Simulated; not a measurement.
Entries from a set of simulations; values are calculated unless marked as measured.

```json
{"subject": "Simulated STM of Co monolayer on Hf(0001), started ferromagnetic", "lattice_ang": [[6.4, -0.0, 0.0], [1.6, 2.7713, 0.0], [0.0, 0.0, 26.6996]], "atoms": [["Hf", 0.0, 0.0, 0.3184], ["Hf", 0.5, 0.0, 0.3184], ["Hf", 0.3333, 0.6667, 0.4132], ["Hf", 0.8333, 0.6667, 0.4132], ["Hf", 0.0, 1.0, 0.509], ["Hf", 0.5, 1.0, 0.509], ["Hf", 0.3333, 0.6667, 0.6071], ["Hf", 0.8333, 0.6667, 0.6071], ["Co", 0.0, 1.0, 0.6719], ["Co", 0.5, 1.0, 0.6719]], "method": "plane-wave DFT, PBE, built-in PAW; Tersoff-Hamann images (and 3 further levels or steps)", "program": "unnamed code", "settings_of_one_run": "cutoff 420 eV, 12×24×1 k-mesh, Fermi-Dirac occupations, smearing width 0.05 eV, collinear spin, surface Co monolayer on Hf(0001), started ferromagnetic, biases (-0.3, -1, -2, 0.3, 1, 2) V, heights (3.5) Å, PAW set soft 2, starting moments 0 0 0 0 0 0 0 0 3 3 μB", "cost": "6 runs, 4 h in all on 4 threads of Arm Neoverse V1, shared host (the runs of this entry)", "notes": "The run is spin-polarised, with a total moment of 2.49 μB a cell (absolute 3.34). The program’s warnings: moment headroom below auto and xc potential rough in thin density. The in-plane cell was held at the value typed in, not relaxed. Spin-orbit coupling is left out, which matters for the bands of elements this heavy.", "results": {"work_function": "4.09 eV", "filled_states_sample_bias_minus_0p3_v_setpoint_the_mean_density_at_3p5_a": "corrugation 0.068 Å, highest over Co", "filled_states_sample_bias_minus_1_v_setpoint_the_mean_density_at_3p5_a": "corrugation 0.026 Å, highest 1.9 Å off the nearest upper atom (Co)", "filled_states_sample_bias_minus_2_v_setpoint_the_mean_density_at_3p5_a": "corrugation 0.0091 Å, too flat to name a site", "empty_states_sample_bias_plus_0p3_v_setpoint_the_mean_density_at_3p5_a": "corrugation 0.076 Å, highest over Co", "empty_states_sample_bias_plus_1_v_setpoint_the_mean_density_at_3p5_a": "corrugation 0.065 Å, highest over Co", "empty_states_sample_bias_plus_2_v_setpoint_the_mean_density_at_3p5_a": "corrugation 0.048 Å, highest over Co"}}
```

[Logs are printed without paths, hosts, clocks, repeated set-up lines and the standing remarks that a program may print on its own settings, such as how far it seeks lower states.]

[Hosts, paths, dates, database ids (printed as entryN), source tags and the programs' standing remarks are cut or masked in the printed files.]
